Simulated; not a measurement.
**What other settings do to the phonons of Be2Ge (model cell, started as cuprite)**

Which inputs matter for the phonons of Be2Ge (model cell, started as cuprite), and which break the run?

Method: DFT LDA, scalar-relativistic, plane waves, PAW.

Most raw output is cut from this account.

The structure was built from a prototype and need not be the compound's stable phase.

In doubt: the program warns that the response may not be converged on this k-mesh (steps 2, 3), which bears on the force constants and all frequencies.

## 1. The starting structure

The structure is cubic, space group Pn-3m (No. 224). Conventional cell: a = 4.900 Å, b = 4.900 Å, c = 4.900 Å, α = 90.00°, β = 90.00°, γ = 90.00°. Ge has 4 Be at 2.12 Å nearest. Be has 2 Ge at 2.12 Å nearest. Farther neighbours are not listed.

## 2. The dispersion

The cell comes from relaxations at this level that are not shown. Stability and thermal properties need the whole zone. Linear response on a 2×2×2 q mesh gives force constants as far as a supercell of that size would.

Input file input.yaml:

```yaml
crystal:
  lattice:
    - [4.8996017328, 0.0, 0.0]
    - [0.0, 4.8996017328, 0.0]
    - [0.0, 0.0, 4.8996017328]
  atoms:
    - { symbol: Ge, position: [0.0, 0.0, 0.0] }
    - { symbol: Ge, position: [0.5, 0.5, 0.5] }
    - { symbol: Be, position: [0.25, 0.25, 0.25] }
    - { symbol: Be, position: [0.75, 0.75, 0.25] }
    - { symbol: Be, position: [0.75, 0.25, 0.75] }
    - { symbol: Be, position: [0.25, 0.75, 0.75] }
kpoints:
  mp_grid: { grid: [6, 6, 6] }
hamiltonian:
  xc: lda
scf:
  occupations: { method: fixed }
output:
  eigenvalues: true
phonons:
  method: dfpt
  dielectric: true
  rigid_motions: translations
  raman: true
  qmesh: [2, 2, 2]
  temperatures: { t_max: 1000, t_step: 50 }
  qpath:
    path:
      - [[0.0, 0.0, 0.0], [0.0, 0.5, 0.0], [0.5, 0.5, 0.0], [0.0, 0.0, 0.0], [0.5, 0.5, 0.5], [0.0, 0.5, 0.0]]
      - [[0.5, 0.5, 0.5], [0.5, 0.5, 0.0]]
    npoints: 10
```

Command:

```bash
dft run input.yaml --threads 8 --pin off --max-ram 14336MiB --backend cpu --events-out ev --progress --plain --runs-dir out
```

The job ended after 96 s (8 threads of Arm Neoverse V2, shared host; peak memory 2.2 GiB; 11 min of CPU time).

Numbers from this step:

| Item | Value |
| --- | --- |
| gap on the k-mesh | 0.4364 eV |
| volume per atom | 19.60 Å³ |
| sum-rule residual before enforcement | 1.01e-4 eV/Å² |
| miss of the charge sum rule | 9.45e-4 e |
| estimated error of the dielectric tensor | 0.04578 |
| estimated error of the Born charges | 0.01894 e |
| lowest frequency on the path | -95.12 cm⁻¹ |
| point group | m-3m |
| highest frequency on the path or at a solved wavevector | 755.2 cm⁻¹ |
| highest optical mode at the zone centre (no LO-TO term) | 734.0 cm⁻¹ |
| lowest optical zone-centre mode | -75.97 cm⁻¹ |
| mean high-frequency dielectric constant | 11.42 |
| largest Born charge (third of the trace) | -2.546 e |
| top of the zone-centre spectrum with the field | 755.1 cm⁻¹ |
| lowest mode on the q mesh (acoustic modes at Γ apart) | -75.97 cm⁻¹ |

Frequencies (cm⁻¹) solved at each irreducible wavevector; negative means imaginary. Frequencies by wavevector, by row:

| q in reciprocal lattice units | star | mode 1 | mode 2 | mode 3 | mode 4 | mode 16 | mode 17 | mode 18 |
| --- | --- | --- | --- | --- | --- | --- | --- | --- |
| 0 0 0 | 1 | -76 | -76 | -76 | -63.2 | 734 | 734 | 734 |
| 0 0 -0.5 | 3 | -61.7 | -61.7 | -33.2 | -33.2 | 735 | 738.8 | 738.8 |
| 0 -0.5 -0.5 | 3 | -70.3 | -70.3 | -38.3 | -38.3 | 736.3 | 744.8 | 744.8 |
| -0.5 -0.5 -0.5 | 1 | -69.4 | -69.4 | -69.4 | -33.8 | 738.3 | 738.3 | 738.3 |

Symmetry leaves 4 wavevectors to solve. The lowest mode among them, the acoustic zeros apart, lies at Γ and is imaginary, 76.0i cm⁻¹, so the energy falls along it. Between them the interpolated path dips to 95i cm⁻¹.

The log warns of the k mesh: “the force constants stand on the 6×6×6 k-mesh, whose period is 10.48 times the interband length at k = (0.0000, 0.0000, 0.0000), direct gap 0.436 eV, under 14: take them and everything formed from them as unconverged”.

## 3. Test: spin polarisation on

The change under test: spin polarisation on. A non-magnetic cell should fall back to the same result. Against the base run the input also has no Raman tensors, no q mesh and Gaussian smearing of 0.05 eV.

Input file input.yaml:

```yaml
crystal:
  lattice:
    - [4.8996017328, 0.0, 0.0]
    - [0.0, 4.8996017328, 0.0]
    - [0.0, 0.0, 4.8996017328]
  atoms:
    - { symbol: Ge, position: [0.0, 0.0, 0.0], spin: 1.0 }
    - { symbol: Ge, position: [0.5, 0.5, 0.5] }
    - { symbol: Be, position: [0.25, 0.25, 0.25] }
    - { symbol: Be, position: [0.75, 0.75, 0.25] }
    - { symbol: Be, position: [0.75, 0.25, 0.75] }
    - { symbol: Be, position: [0.25, 0.75, 0.75] }
kpoints:
  mp_grid: { grid: [6, 6, 6] }
hamiltonian:
  xc: lda
scf:
  occupations: { method: gaussian, width: 0.05 }
output:
  eigenvalues: true
  populations: true
magnetization:
  spin_polarized: true
phonons:
  method: dfpt
  dielectric: true
  rigid_motions: translations
```

Elapsed: 37 s, on 8 threads; peak memory 1.6 GiB; 4.2 min of CPU time.

This step gave:

```
gap by spin                              : 0.4364, 0.4364 eV
sum-rule residual before enforcement     : 2.63e-5 eV/Å²
miss of the charge sum rule              : 0.003013 e
estimated error of the dielectric tensor : 0.04919
estimated error of the Born charges      : 0.01668 e
mean high-frequency dielectric constant  : 11.41
largest Born charge (third of the trace) : -2.545 e
```

Without the LO-TO term. Patterns of degenerate modes are one choice out of their space. Modes at Γ, with each element's share of the kinetic energy (negative means imaginary):

```csv
mode,frequency (cm⁻¹),symmetry,Ge %,Be %
1,-76.0,T2u,0,100
2,-76.0,T2u,0,100
3,-76.0,T2u,0,100
4,-63.2,T1u,12,88
5,-63.2,T1u,12,88
6,-63.2,T1u,12,88
7,0.0,acoustic,80,20
8,0.0,acoustic,80,20
9,0.0,acoustic,80,20
10,197.0,T2g,100,0
11,197.0,T2g,100,0
12,197.0,T2g,100,0
13,295.4,Eu,0,100
14,295.4,Eu,0,100
15,725.5,A2u,0,100
16,734.0,T1u,7,93
17,734.0,T1u,7,93
18,734.0,T1u,7,93
```

Displacements in mode 1 (-76.0 cm⁻¹), the largest set to 1:
```
Ge1  0.00  0.00  0.00
Ge2  0.00  0.00  0.00
Be3 -0.60 -0.40  1.00
Be4 -0.25 -0.75 -1.00
Be5  0.25  0.40  0.15
Be6  0.60  0.75 -0.15
```

Displacements in mode 13 (295.4 cm⁻¹), the largest set to 1:
```
Ge1  0.00  0.00  0.00
Ge2  0.00  0.00  0.00
Be3  0.07 -1.00  0.93
Be4 -0.07  1.00  0.93
Be5 -0.07 -1.00 -0.93
Be6  0.07  1.00 -0.93
```

With spin polarisation on the modes at Γ move by less than 0.1 cm⁻¹.

The log warns of the k mesh: “the force constants stand on the 6×6×6 k-mesh, whose period is 10.48 times the interband length at k = (0.0000, 0.0000, 0.0000) (spin ↑), direct gap 0.436 eV, under 14: take them and everything formed from them as unconverged”.

## 4. Test: a typed displacement of 0.3 Å

The change under test: a typed displacement of 0.3 Å. A short step drowns in force noise and a long one picks up anharmonic terms. Against the base run the input also has finite displacements, to which this key belongs, in place of linear response, in the unit cell, no Raman tensors and a cap on SCF iterations.

Edit input.yaml of step 3 so:

```diff
@@ -6,3 +6,3 @@
   atoms:
-    - { symbol: Ge, position: [0.0, 0.0, 0.0], spin: 1.0 }
+    - { symbol: Ge, position: [0.0, 0.0, 0.0] }
     - { symbol: Ge, position: [0.5, 0.5, 0.5] }
@@ -17,11 +17,11 @@
 scf:
-  occupations: { method: gaussian, width: 0.05 }
+  occupations: { method: fixed }
+  max_iter: 70
 output:
   eigenvalues: true
-  populations: true
-magnetization:
-  spin_polarized: true
 phonons:
-  method: dfpt
+  method: fd
   dielectric: true
   rigid_motions: translations
+  supercell: [1, 1, 1]
+  amplitude: 0.3
```

Elapsed: 24 s, on 8 threads; peak memory 0.8 GiB; 2.8 min of CPU time.

This step gave:

```yaml
sum_rule_residual_before_enforcement: 4.31e-4 eV/Å²
miss_of_the_charge_sum_rule: 0.003071 e
estimated_error_of_the_dielectric_tensor: 0.04925
estimated_error_of_the_born_charges: 0.01670 e
highest_optical_mode_at_the_zone_centre_no_lo_to_term: 734 cm⁻¹
lowest_optical_zone_centre_mode: -76.05 cm⁻¹
```

Without the LO-TO term. Patterns of degenerate modes are one choice out of their space. The modes at Γ (shares of kinetic energy by element, %) (negative means imaginary):

```
mode  frequency (cm⁻¹)  symmetry  Ge %  Be %
   1             -76.0       T2u     0   100
   2             -76.0       T2u     0   100
   3             -76.0       T2u     0   100
   4             -63.3       T1u    12    88
   5             -63.3       T1u    12    88
   6             -63.3       T1u    12    88
   7               0.0  acoustic    80    20
   8               0.0  acoustic    80    20
   9               0.0  acoustic    80    20
  10             197.0       T2g   100     0
  11             197.0       T2g   100     0
  12             197.0       T2g   100     0
  13             295.3        Eu     0   100
  14             295.3        Eu     0   100
  15             725.4       A2u     0   100
  16             734.0       T1u     7    93
  17             734.0       T1u     7    93
  18             734.0       T1u     7    93
```

With finite displacements and a typed displacement of 0.3 Å in place of linear response, the modes at Γ move by up to 0.1 cm⁻¹. The program judged the typed step too long and went on with 0.009375 Å, as its log says.

## 5. Results

```yaml
highest_optical_mode_at_the_zone_centre_no_lo_to_term_base: 734 cm⁻¹
lowest_optical_zone_centre_mode_base: -76.0 cm⁻¹
highest_optical_mode_at_the_zone_centre_no_lo_to_term_spin_polarisation_on: 734 cm⁻¹
lowest_optical_zone_centre_mode_spin_polarisation_on: -76.0 cm⁻¹
highest_optical_mode_at_the_zone_centre_no_lo_to_term_a_typed_displacement_of_0p3_a: 734 cm⁻¹
lowest_optical_zone_centre_mode_a_typed_displacement_of_0p3_a: -76.0 cm⁻¹
```

In words: With spin polarisation on the modes at Γ move by less than 0.1 cm⁻¹. With finite displacements and a typed displacement of 0.3 Å in place of linear response, the modes at Γ move by up to 0.1 cm⁻¹. The program judged the typed step too long and went on with 0.009375 Å, as its log says. The base run itself has imaginary modes: it ran to its end, but the structure is not a minimum. With the field response the log warns that the k mesh is coarse for the force constants too, so the frequencies may not be converged. The program warns that the interpolation holds no quadrupole term, so branches close to Γ can be off in this crystal. The starting cell was built on a prototype and not taken from a measurement, so the phase need not exist. These are harmonic frequencies at zero temperature: anharmonic shifts, linewidths and thermal expansion are left out.

[Logs are printed without paths, hosts, clocks, repeated set-up lines and the standing remarks that a program may print on its own settings, such as how far it seeks lower states.]

[Hosts, paths, dates, database ids (printed as entryN), source tags and the programs' standing remarks are cut or masked in the printed files.]
